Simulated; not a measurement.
# Simulated STM of Cu(331), part 3 of 3

Aim: Tersoff-Hamann images and vacuum spectra of Cu(331).

Plane-wave DFT, PBE, built-in PAW (the session's first sound run).

So far, work function, upper face (eV): step 2 (relaxation) 4.44; step 3 (band densities for the images) 4.40.

## (4) Another functional: hamiltonian.xc = "lda"

This step: plane-wave DFT, LDA, built-in PAW; Tersoff-Hamann images, but for the change named below.

The geometry is kept and the functional is LDA; other changes against the main runs: but for the change named below files.

input.yaml

```yaml
crystal:
  lattice:
    - [2.55265548, 0.0, 0.0]
    - [-1.27632774, 5.56338364, 0.0]
    - [0.0, 0.0, 25.2819079927]
  atoms:
    - { symbol: Cu, position: [0.05263158, 0.10526316, 0.3362088021] }
    - { symbol: Cu, position: [0.736842105, 0.47368421, 0.3689670416] }
    - { symbol: Cu, position: [0.42105263, 0.84210526, 0.4017252812] }
    - { symbol: Cu, position: [0.1064506069, 0.2117974921, 0.4344273358] }
    - { symbol: Cu, position: [0.7918195835, 0.5819909583, 0.467695999] }
    - { symbol: Cu, position: [0.4774224742, 0.9522617665, 0.5007827676] }
    - { symbol: Cu, position: [0.161719236, 0.3201700215, 0.5336530998] }
    - { symbol: Cu, position: [0.8470347506, 0.6904315545, 0.5660795849] }
    - { symbol: Cu, position: [0.5349197332, 0.065305733, 0.6009783828] }
    - { symbol: Cu, position: [0.21530915, 0.4258474121, 0.6331445067] }
    - { symbol: Cu, position: [0.8994031144, 0.7935509246, 0.6612032933] }
kpoints:
  mp_grid: { grid: [24, 12, 1] }
hamiltonian:
  xc: lda
scf:
  occupations: { method: fermi_dirac, width: 0.05 }
  convergence: { dr2_threshold: 1.0e-09 }
  n_extra_bands: 23
efield:
  axis: 3
  dipole_correction: true
  ramp_position: 0.97
  ramp_width: 0.06
output:
  band_densities: [{ e_range: [-0.5, 0] }, { e_range: [0, 0.5] }]
  write_potential: true
  write_density: true
  volumetric_format: npy
```

Launch:

```console
$ dft run input.yaml --threads 4 --pin off --max-ram 6144MiB --backend cpu --events-out ev --progress --plain --runs-dir out
```

Numbers of over 12 decimals in the logs are rounded to 6 here.

Log:

```text
[...]
Crystal: 11 atoms, lattice volume = 359.039 Å³
Basis set: ecut = 420 eV, 7063 PW (Γ)
Bands: 128, of which v1, the nominal top of the filled ones, is band 105 counted from 1 (104 counted from 0)
Symmetry: 1 space group operations
[...]
k-points: 146 of 288 (time reversal used)
[...]
SCF iter   1: F=—  HF=-72108.828761 eV  |F-HF|=—  |Δ(HF+E_count)|=         —  Δρ=1.40e-2  dr2=3.47e-1  ethr=1.77e-3  p=-0.003 e·Å  D=-1.67e-3 V/Å  ΔV_dip=0.04 eV  dr2_dipole=3.00e-3  V_vac-E_F(+/−)=4.75/4.71 eV  ⟨swp⟩=7.3  Hψ=78681  notcnv=0  defer=1192
[...]
SCF iter  13: F=-72108.756043 eV  HF=-72108.756043 eV  |F-HF|=7.42e-10  |Δ(HF+E_count)|=  8.73e-11  Δρ=3.05e-7  dr2=5.12e-10  ethr=1.00e-12  p=-0.003 e·Å  D=-1.35e-3 V/Å  ΔV_dip=0.03 eV  dr2_dipole=4.09e-11  V_vac-E_F(+/−)=4.76/4.73 eV  ⟨swp⟩=14.5  Hψ=80601  notcnv=0
SCF 1 converged in 13 iterations: F = -72108.756043 eV  dr2 = 5.12e-10
[...]
SCF converged after 13 iterations
Free energy (F): -72108.756043 eV
[...]
Internal energy: -72108.722317 eV  (E = F + TS)
E sigma→0 (E₀):  -72108.739180 eV
Entropy (-TS):   -0.033726 eV (-3.066 meV/atom)
Fermi energy:    2.905002 eV
Dipole field:    D = -0.001347 V/Å  (p = -0.002672 e·Å, saw-weighted, corrected)
Work function:   Φ+ = 4.7602 eV   Φ− = 4.7262 eV
[...]
--- Band table (eV; the first three rows and the last of 146) ---
  k-point 0: bands = [... 101 lower, 1.4876, 1.4919, 1.6355, 1.6914, 2.0474, 2.0597, 2.9185, 2.9961, ... 19 higher]
  k-point 1: bands = [... 101 lower, 1.4891, 1.4943, 1.5612, 1.6507, 2.0373, 2.3782, 2.8279, 3.0994, ... 19 higher]
  k-point 2: bands = [... 101 lower, 1.4068, 1.4905, 1.5038, 1.5987, 2.1718, 2.6080, 2.9134, 3.4750, ... 19 higher]
  k-point 145: bands = [... 101 lower, 2.8338, 3.3497, 3.3835, 4.1275, 4.1907, 4.6035, 5.4695, 5.9663, ... 19 higher]
--- Band densities, each state counted as filled ---
  window                                       electrons  max residual (eV)  cut levels
  e_range: [-0.5, 0]                            1.819444             4.3e-6           0
  e_range: [0, 0.5]                             1.895833             2.9e-4           0
```

Run time: 4 min. Hardware: 4 threads of Intel Xeon Platinum 8375C at 2.90GHz (Ice Lake), shared host; peak memory 6.1 GiB.

This step gave:

```
energy at zero smearing        : -72108.7392 eV
work function, upper face      : 4.760 eV
work function, lower face      : 4.726 eV
dipole along the normal        : -0.002672 e·Å
decay constant at -0.5 V       : 1.240 Å⁻¹
decay constant at +0.5 V       : 1.123 Å⁻¹
step between the vacuum levels : 0.03404 eV
```

Tip height over the top atom over a1 and a2. Constant current at the density 1.450e-05 e/Å^3, sample bias -0.5 V.

Values in Å, 12 rows by 16 columns, each cell a mean:
```
3.57 3.57 3.57 3.57 3.57 3.57 3.57 3.57 3.57 3.57 3.57 3.57 3.57 3.57 3.57 3.57
3.64 3.64 3.64 3.64 3.64 3.64 3.64 3.64 3.64 3.64 3.64 3.64 3.64 3.64 3.64 3.64
3.67 3.67 3.67 3.67 3.67 3.67 3.67 3.67 3.67 3.67 3.67 3.67 3.67 3.67 3.67 3.67
3.65 3.65 3.65 3.65 3.65 3.65 3.65 3.65 3.65 3.65 3.65 3.65 3.65 3.65 3.65 3.65
3.60 3.60 3.59 3.59 3.59 3.59 3.59 3.59 3.59 3.60 3.60 3.60 3.60 3.60 3.60 3.60
3.51 3.51 3.51 3.51 3.51 3.51 3.51 3.51 3.51 3.51 3.51 3.51 3.51 3.51 3.51 3.51
3.39 3.39 3.39 3.39 3.39 3.39 3.39 3.39 3.39 3.39 3.39 3.39 3.39 3.39 3.39 3.39
3.29 3.29 3.29 3.29 3.29 3.29 3.29 3.29 3.29 3.29 3.29 3.29 3.29 3.29 3.29 3.29
3.23 3.23 3.23 3.23 3.23 3.23 3.22 3.22 3.22 3.22 3.22 3.22 3.22 3.22 3.22 3.22
3.24 3.25 3.25 3.24 3.24 3.24 3.24 3.24 3.24 3.24 3.24 3.24 3.24 3.24 3.24 3.24
3.34 3.34 3.34 3.34 3.34 3.33 3.33 3.33 3.33 3.33 3.33 3.33 3.33 3.33 3.34 3.34
3.46 3.46 3.46 3.45 3.45 3.45 3.45 3.45 3.45 3.45 3.45 3.45 3.45 3.45 3.46 3.46
```
Columns: a1 from 0 to 0.944; rows upwards: a2 from 0 to 0.95.

Tip height over the top atom over a1 and a2. Constant current at the density 6.445e-05 e/Å^3, sample bias +0.5 V.

Ten even steps from '_' (3.15 Å) to '@' (3.70 Å):
```
######************************######
%%%%%%%%%%%%%%%%%%%%%%%%%%%%%%%%%%%%
@@@@@@@@@@@@@@@@@@@@@@@@@@@@@@@@@@@@
@@@@@@@@@@@@@@@@@@@@@@@@@@@@@@@@@@@@
@@@@@@@@@@@@@@@@@@@@@@@@@@@@@@@@@@@@
@@@@@@@@@@@@@@@@@@@@@@@@@@@@@@@@@@@@
@@@@@@@@@@@@@@@@@@@@@@@@@@@@@@@@@@@@
%%%%%%%%%%%%%%%%%%%%%%%%%%%%%%%%%%%%
####################################
************************************
++++++++++++++++++++++++++++++++++++
------------------------------------
::::::::::::::::::::::::::::::::::::
____________________________________
____________________________________
____________________________________
____________________________________
::::::::::::::::::::::::::::::::::::
------------------------------------
++++++++++++++++++++++++++++++++++++
```
Columns: a1 from 0 to 0.944; rows upwards: a2 from 0 to 0.95.

The work function comes to 4.76 eV, +0.36 eV from the first level.

## (5) Another functional: hamiltonian.xc = "rpbe"

This step: plane-wave DFT, RPBE, built-in PAW; Tersoff-Hamann images, but for the change named below.

The geometry is kept and the functional is RPBE; other changes against the main runs: but for the change named below files.

input.yaml, as its differences from that of step 4:

```diff
@@ -20,3 +20,3 @@
 hamiltonian:
-  xc: lda
+  xc: rpbe
 scf:
```

Log:

```text
[...]
Crystal: 11 atoms, lattice volume = 359.039 Å³
Basis set: ecut = 420 eV, 7063 PW (Γ)
Bands: 128, of which v1, the nominal top of the filled ones, is band 105 counted from 1 (104 counted from 0)
Symmetry: 1 space group operations
[...]
k-points: 146 of 288 (time reversal used)
[...]
SCF iter   1: F=—  HF=-72931.616314 eV  |F-HF|=—  |Δ(HF+E_count)|=         —  Δρ=6.18e-3  dr2=7.91e-2  ethr=1.77e-3  p=-0.003 e·Å  D=-1.67e-3 V/Å  ΔV_dip=0.04 eV  dr2_dipole=2.23e-3  V_vac-E_F(+/−)=4.28/4.24 eV  ⟨swp⟩=7.0  Hψ=76845  notcnv=0  defer=1272
[...]
SCF iter  13: F=-72931.617014 eV  HF=-72931.617014 eV  |F-HF|=9.02e-10  |Δ(HF+E_count)|=   3.38e-9  Δρ=3.07e-7  dr2=3.42e-10  ethr=1.00e-12  p=-0.003 e·Å  D=-1.30e-3 V/Å  ΔV_dip=0.03 eV  dr2_dipole=9.90e-13  V_vac-E_F(+/−)=4.23/4.20 eV  ⟨swp⟩=14.1  Hψ=80384  notcnv=0
SCF 1 converged in 13 iterations: F = -72931.617014 eV  dr2 = 3.42e-10
[...]
SCF converged after 13 iterations
Free energy (F): -72931.617014 eV
[...]
Internal energy: -72931.583313 eV  (E = F + TS)
E sigma→0 (E₀):  -72931.600164 eV
Entropy (-TS):   -0.033701 eV (-3.064 meV/atom)
Fermi energy:    3.461269 eV
Dipole field:    D = -0.001298 V/Å  (p = -0.002576 e·Å, saw-weighted, corrected)
Work function:   Φ+ = 4.2309 eV   Φ− = 4.1981 eV
[...]
--- Band table (eV; the first three rows and the last of 146) ---
  k-point 0: bands = [... 101 lower, 2.0537, 2.0590, 2.2016, 2.2548, 2.6014, 2.6163, 3.4616, 3.5417, ... 19 higher]
  k-point 1: bands = [... 101 lower, 2.0551, 2.0617, 2.1220, 2.2123, 2.6035, 2.9253, 3.3800, 3.6455, ... 19 higher]
  k-point 2: bands = [... 101 lower, 1.9717, 2.0571, 2.0715, 2.1602, 2.7246, 3.1725, 3.4637, 4.0108, ... 19 higher]
  k-point 145: bands = [... 101 lower, 3.3847, 3.9065, 3.9468, 4.6894, 4.7272, 5.1515, 6.0187, 6.5268, ... 19 higher]
--- Band densities, each state counted as filled ---
  window                                       electrons  max residual (eV)  cut levels
  e_range: [-0.5, 0]                            1.812500             3.3e-6           0
  e_range: [0, 0.5]                             1.902778             3.5e-5           0
```

Wall time 3.8 min (4 threads); peak memory 6.1 GiB.

This step gave:

- energy at zero smearing: -72931.6002 eV
- work function, upper face: 4.231 eV
- work function, lower face: 4.198 eV
- dipole along the normal: -0.002576 e·Å
- decay constant at -0.5 V: 1.157 Å⁻¹
- decay constant at +0.5 V: 1.039 Å⁻¹
- step between the vacuum levels: 0.03282 eV

Tip height over the top atom over a1 and a2. Constant current at the density 2.008e-05 e/Å^3, sample bias -0.5 V.

Values in Å, 12 rows by 16 columns, each cell a mean:
```
3.58 3.58 3.58 3.58 3.58 3.57 3.57 3.57 3.57 3.57 3.58 3.58 3.58 3.58 3.58 3.58
3.65 3.65 3.64 3.64 3.64 3.64 3.64 3.64 3.64 3.64 3.64 3.64 3.64 3.64 3.65 3.65
3.67 3.67 3.67 3.67 3.67 3.67 3.67 3.67 3.67 3.67 3.67 3.67 3.67 3.67 3.67 3.67
3.66 3.66 3.66 3.65 3.65 3.65 3.65 3.65 3.65 3.66 3.66 3.66 3.66 3.66 3.66 3.66
3.60 3.60 3.60 3.60 3.60 3.60 3.60 3.60 3.60 3.60 3.60 3.60 3.60 3.60 3.60 3.60
3.51 3.51 3.51 3.51 3.51 3.51 3.51 3.51 3.51 3.51 3.51 3.51 3.51 3.51 3.51 3.51
3.38 3.38 3.38 3.38 3.38 3.38 3.38 3.38 3.39 3.39 3.39 3.39 3.39 3.39 3.39 3.39
3.28 3.28 3.28 3.28 3.28 3.28 3.28 3.28 3.28 3.28 3.28 3.28 3.28 3.28 3.28 3.28
3.22 3.22 3.22 3.22 3.22 3.22 3.22 3.22 3.22 3.22 3.22 3.22 3.22 3.22 3.22 3.22
3.24 3.24 3.24 3.24 3.24 3.24 3.24 3.24 3.24 3.24 3.24 3.24 3.24 3.24 3.24 3.24
3.34 3.34 3.34 3.34 3.34 3.34 3.33 3.33 3.33 3.33 3.33 3.33 3.33 3.34 3.34 3.34
3.46 3.46 3.46 3.46 3.46 3.46 3.45 3.45 3.45 3.45 3.45 3.46 3.46 3.46 3.46 3.46
```
Columns: a1 from 0 to 0.944; rows upwards: a2 from 0 to 0.95.

Tip height over the top atom over a1 and a2. Constant current at the density 9.217e-05 e/Å^3, sample bias +0.5 V.

Values in Å, 12 rows by 16 columns, each cell a mean:
```
3.56 3.56 3.56 3.56 3.56 3.56 3.56 3.56 3.56 3.56 3.56 3.56 3.56 3.56 3.56 3.56
3.65 3.65 3.65 3.65 3.65 3.65 3.65 3.65 3.65 3.65 3.65 3.65 3.65 3.65 3.65 3.65
3.70 3.70 3.70 3.70 3.70 3.70 3.70 3.69 3.70 3.70 3.70 3.70 3.70 3.70 3.70 3.70
3.69 3.69 3.69 3.69 3.69 3.69 3.69 3.69 3.69 3.69 3.69 3.69 3.69 3.69 3.69 3.69
3.64 3.64 3.64 3.64 3.63 3.63 3.63 3.64 3.64 3.64 3.64 3.64 3.64 3.64 3.64 3.64
3.54 3.54 3.54 3.54 3.54 3.54 3.54 3.54 3.54 3.54 3.55 3.55 3.55 3.55 3.55 3.55
3.40 3.40 3.40 3.40 3.40 3.40 3.40 3.40 3.40 3.40 3.40 3.40 3.40 3.40 3.40 3.40
3.26 3.26 3.26 3.26 3.26 3.26 3.26 3.26 3.26 3.26 3.26 3.26 3.26 3.26 3.26 3.26
3.16 3.16 3.16 3.16 3.16 3.16 3.16 3.16 3.15 3.15 3.15 3.15 3.15 3.16 3.16 3.16
3.15 3.15 3.15 3.15 3.15 3.15 3.15 3.14 3.14 3.14 3.14 3.14 3.14 3.15 3.15 3.15
3.26 3.26 3.26 3.26 3.26 3.25 3.25 3.25 3.25 3.25 3.25 3.25 3.25 3.26 3.26 3.26
3.41 3.41 3.41 3.41 3.41 3.41 3.40 3.40 3.40 3.40 3.40 3.41 3.41 3.41 3.41 3.41
```
Columns: a1 from 0 to 0.944; rows upwards: a2 from 0 to 0.95.

The work function comes to 4.23 eV, -0.17 eV from the first level.

## (6) Varying the input

This step: plane-wave DFT, PBE, built-in PAW; Tersoff-Hamann images.

A run with a changed input: it repeats the earlier run that gave the images with kpoints.mp_grid.grid from [24, 12, 1] to [6, 3, 1]; its output block differs too.

input.yaml, as its differences from that of step 5:

```diff
@@ -18,5 +18,5 @@
 kpoints:
-  mp_grid: { grid: [24, 12, 1] }
+  mp_grid: { grid: [6, 3, 1] }
 hamiltonian:
-  xc: rpbe
+  xc: pbe
 scf:
```

Log:

```text
[...]
Crystal: 11 atoms, lattice volume = 359.039 Å³
Basis set: ecut = 420 eV, 7063 PW (Γ)
Bands: 128, of which v1, the nominal top of the filled ones, is band 105 counted from 1 (104 counted from 0)
Symmetry: 1 space group operations
[...]
k-points: 10 of 18 (time reversal used)
[...]
SCF iter   1: F=—  HF=-72873.989366 eV  |F-HF|=—  |Δ(HF+E_count)|=         —  Δρ=2.06e-3  dr2=2.87e-2  ethr=1.77e-3  p=-0.003 e·Å  D=-1.67e-3 V/Å  ΔV_dip=0.04 eV  dr2_dipole=3.52e-3  V_vac-E_F(+/−)=4.42/4.38 eV  ⟨swp⟩=6.9  Hψ=5244  notcnv=0  defer=83
[...]
SCF iter  14: F=-72873.999069 eV  HF=-72873.999069 eV  |F-HF|=5.24e-10  |Δ(HF+E_count)|=   2.66e-9  Δρ=4.38e-7  dr2=8.21e-10  ethr=1.00e-12  p=-0.003 e·Å  D=-1.29e-3 V/Å  ΔV_dip=0.03 eV  dr2_dipole=8.67e-13  V_vac-E_F(+/−)=4.40/4.36 eV  ⟨swp⟩=13.2  Hψ=5634  notcnv=0
SCF 1 converged in 14 iterations: F = -72873.999069 eV  dr2 = 8.21e-10
[...]
SCF converged after 14 iterations
Free energy (F): -72873.999069 eV
[...]
Internal energy: -72873.945346 eV  (E = F + TS)
E sigma→0 (E₀):  -72873.972208 eV
Entropy (-TS):   -0.053722 eV (-4.884 meV/atom)
Fermi energy:    3.290763 eV
Dipole field:    D = -0.001292 V/Å  (p = -0.002564 e·Å, saw-weighted, corrected)
Work function:   Φ+ = 4.3970 eV   Φ− = 4.3643 eV
[...]
--- Band table (eV; the first three rows and the last of 10) ---
  k-point 0: bands = [... 101 lower, 1.8674, 1.8770, 2.0399, 2.0979, 2.4482, 2.4631, 3.3015, 3.3759, ... 19 higher]
  k-point 1: bands = [... 101 lower, 1.7936, 1.8743, 1.8921, 1.9131, 2.2316, 3.2206, 3.4419, 4.5297, ... 19 higher]
  k-point 2: bands = [... 101 lower, 1.7563, 2.2495, 2.4792, 2.9157, 3.3544, 3.7152, 4.1332, 4.3229, ... 19 higher]
  k-point 9: bands = [... 101 lower, 3.2464, 3.6337, 4.0580, 4.4192, 4.5276, 5.1283, 5.7452, 5.9813, ... 19 higher]
--- Band densities, each state counted as filled ---
  window                                       electrons  max residual (eV)  cut levels
  e_range: [-0.5, 0]                            2.777778             2.4e-6           0
  e_range: [0, 0.5]                             2.444444             7.3e-6           0
```

Run time: 15 s. Hardware: 4 threads; peak memory 1.4 GiB.

| quantity | this run | earlier run | difference |
| --- | --- | --- | --- |
| work function, upper face (eV) | 4.397 | 4.404 | -0.0073 |
| work function, lower face (eV) | 4.364 | 4.372 | -0.0073 |
| dipole along the normal (e·Å) | -0.002564 | -0.002562 | -1.9e-6 |
| decay constant at -0.5 V (Å⁻¹) | 1.226 | 1.187 | 0.039 |
| corrugation at -0.5 V, setpoint from 3.5 Å (Å) | 0.4905 | 0.4699 | 0.021 |
| decay constant at +0.5 V (Å⁻¹) | 1.080 | 1.069 | 0.011 |
| corrugation at +0.5 V, setpoint from 3.5 Å (Å) | 0.5589 | 0.5726 | -0.014 |

What moves beyond 0.01 in its unit (for the dipole 0.5 % and 5e-5 e·Å, for corrugations under 0.1 Å a tenth of their size): decay constant at -0.5 V (+0.0393 Å⁻¹), corrugation at -0.5 V, setpoint from 3.5 Å (+0.0206 Å), corrugation at +0.5 V, setpoint from 3.5 Å (-0.0136 Å) and decay constant at +0.5 V (+0.0109 Å⁻¹).

The change shows in the results, which are not taken further.

## (7) A changed input

Another changed input: it repeats the earlier run that gave the images with kpoints.mp_grid.grid from [24, 12, 1] to [36, 18, 1] and accuracy to low; its output block differs too.

input.yaml, as its differences from that of step 6:

```diff
@@ -18,3 +18,3 @@
 kpoints:
-  mp_grid: { grid: [6, 3, 1] }
+  mp_grid: { grid: [36, 18, 1] }
 hamiltonian:
@@ -35 +35,2 @@
   volumetric_format: npy
+accuracy: low
```

Log:

```text
[...]
Crystal: 11 atoms, lattice volume = 359.039 Å³
Basis set: ecut = 420 eV, 7063 PW (Γ)
Bands: 128, of which v1, the nominal top of the filled ones, is band 105 counted from 1 (104 counted from 0)
Symmetry: 1 space group operations
[...]
k-points: 326 of 648 (time reversal used)
[...]
SCF iter   1: F=—  HF=-72874.167376 eV  |F-HF|=—  |Δ(HF+E_count)|=         —  Δρ=1.45e-3  dr2=3.33e-2  ethr=1.77e-3  p=-0.003 e·Å  D=-1.67e-3 V/Å  ΔV_dip=0.04 eV  dr2_dipole=2.66e-3  V_vac-E_F(+/−)=4.39/4.35 eV  ⟨swp⟩=14.7  Hψ=238582  notcnv=0  defer=3482
[...]
SCF iter  12: F=-72874.170977 eV  HF=-72874.170977 eV  |F-HF|=5.38e-10  |Δ(HF+E_count)|=   1.89e-9  Δρ=4.30e-7  dr2=5.30e-10  ethr=1.00e-12  p=-0.003 e·Å  D=-1.28e-3 V/Å  ΔV_dip=0.03 eV  dr2_dipole=5.52e-12  V_vac-E_F(+/−)=4.40/4.37 eV  ⟨swp⟩=19.5  Hψ=202826  notcnv=0
SCF 1 converged in 12 iterations: F = -72874.170977 eV  dr2 = 5.30e-10
[...]
WARN: The input density's exchange-correlation potential varies sharply where the density is thin. Do not read a vacuum level from v_tot or v_xc, or from such a field of the output density. On a cell that repeats whose density bears no net charge and no dipole along the vacuum's axis use v_es (v_loc + v_h of the components); under efield.dipole_correction with no amplitude use v_es + v_field, which holds any external [...]
SCF converged after 12 iterations
the last check of whether an eigenvalue changes by more than its tolerance under the output density was not made (no_room)
Free energy (F): -72874.170977 eV
[...]
Internal energy: -72874.140805 eV  (E = F + TS)
E sigma→0 (E₀):  -72874.155891 eV
Entropy (-TS):   -0.030171 eV (-2.743 meV/atom)
Fermi energy:    3.299439 eV
Dipole field:    D = -0.001287 V/Å  (p = -0.002553 e·Å, saw-weighted, corrected)
Work function:   Φ+ = 4.4038 eV   Φ− = 4.3712 eV
[...]
--- Band table (eV; the first three rows and the last of 326) ---
  k-point 0: bands = [... 101 lower, 1.8877, 1.8923, 2.0298, 2.0812, 2.4313, 2.4442, 3.2921, 3.3710, ... 19 higher]
  k-point 1: bands = [... 101 lower, 1.8884, 1.8933, 1.9790, 2.1485, 2.2785, 2.6980, 3.2327, 3.4106, ... 19 higher]
  k-point 2: bands = [... 101 lower, 1.8735, 1.8897, 1.8975, 2.0002, 2.6011, 2.7291, 3.2220, 3.5816, ... 19 higher]
  k-point 325: bands = [... 101 lower, 3.2110, 3.7332, 3.7723, 4.5118, 4.5599, 4.9792, 5.8476, 6.3482, ... 19 higher]
--- Band densities, each state counted as filled ---
  window                                       electrons  max residual (eV)  cut levels
  e_range: [-0.5, 0]                            1.731481             4.4e-6           0
  e_range: [0, 0.5]                             1.969136             3.3e-4           0
```

Elapsed: 9.5 min, on 4 threads; peak memory 5.9 GiB; 33 min of CPU time.

| quantity | this run | earlier run | difference |
| --- | --- | --- | --- |
| work function, upper face (eV) | 4.404 | 4.404 | -5.1e-4 |
| work function, lower face (eV) | 4.371 | 4.372 | -4.0e-4 |
| dipole along the normal (e·Å) | -0.002553 | -0.002562 | 8.7e-6 |
| decay constant at -0.5 V (Å⁻¹) | 1.163 | 1.187 | -0.024 |
| corrugation at -0.5 V, setpoint from 3.5 Å (Å) | 0.4815 | 0.4699 | 0.012 |
| decay constant at +0.5 V (Å⁻¹) | 1.068 | 1.069 | -7.2e-4 |
| corrugation at +0.5 V, setpoint from 3.5 Å (Å) | 0.5650 | 0.5726 | -0.0076 |

What moves beyond 0.01 in its unit (for the dipole 0.5 % and 5e-5 e·Å, for corrugations under 0.1 Å a tenth of their size): decay constant at -0.5 V (-0.0237 Å⁻¹) and corrugation at -0.5 V, setpoint from 3.5 Å (+0.0117 Å).

The change shows in the results, which are not taken further.

## (8) Outcome

* work function: 4.40 eV
* filled states, sample bias -0.1 V, setpoint the mean density at 3.5 Å: corrugation 0.46 Å, highest over Cu
* filled states, sample bias -0.5 V, setpoint the mean density at 3.5 Å: corrugation 0.47 Å, highest over Cu
* filled states, sample bias -1 V, setpoint the mean density at 3.5 Å: corrugation 0.41 Å, highest over Cu
* empty states, sample bias +0.1 V, setpoint the mean density at 3.5 Å: corrugation 0.58 Å, highest over Cu
* empty states, sample bias +0.5 V, setpoint the mean density at 3.5 Å: corrugation 0.57 Å, highest over Cu
* empty states, sample bias +1 V, setpoint the mean density at 3.5 Å: corrugation 0.54 Å, highest over Cu

In words: The bright spots lie over Cu in the filled states and over Cu in the empty states, with corrugations from 0.41 to 0.58 Å. Between 3 and 5 Å the density falls as exp(−2κz) with κ from 1.07 to 1.20 Å⁻¹, so the current drops by a factor of 8.4 to 11 per ångström. On this stepped face the corrugation is mostly the profile of the step. Windows of 0.1 eV or less hold few states of the mesh, so their images are sensitive to sampling. The Tersoff-Hamann model takes an s-wave tip and leaves out forces between tip and sample. The in-plane cell was held at the value typed in, not relaxed.

[Logs are printed without paths, hosts, clocks, repeated set-up lines and the standing remarks that a program may print on its own settings, such as how far it seeks lower states.]

[Hosts, paths, dates, database ids (printed as entryN), source tags and the programs' standing remarks are cut or masked in the printed files.]
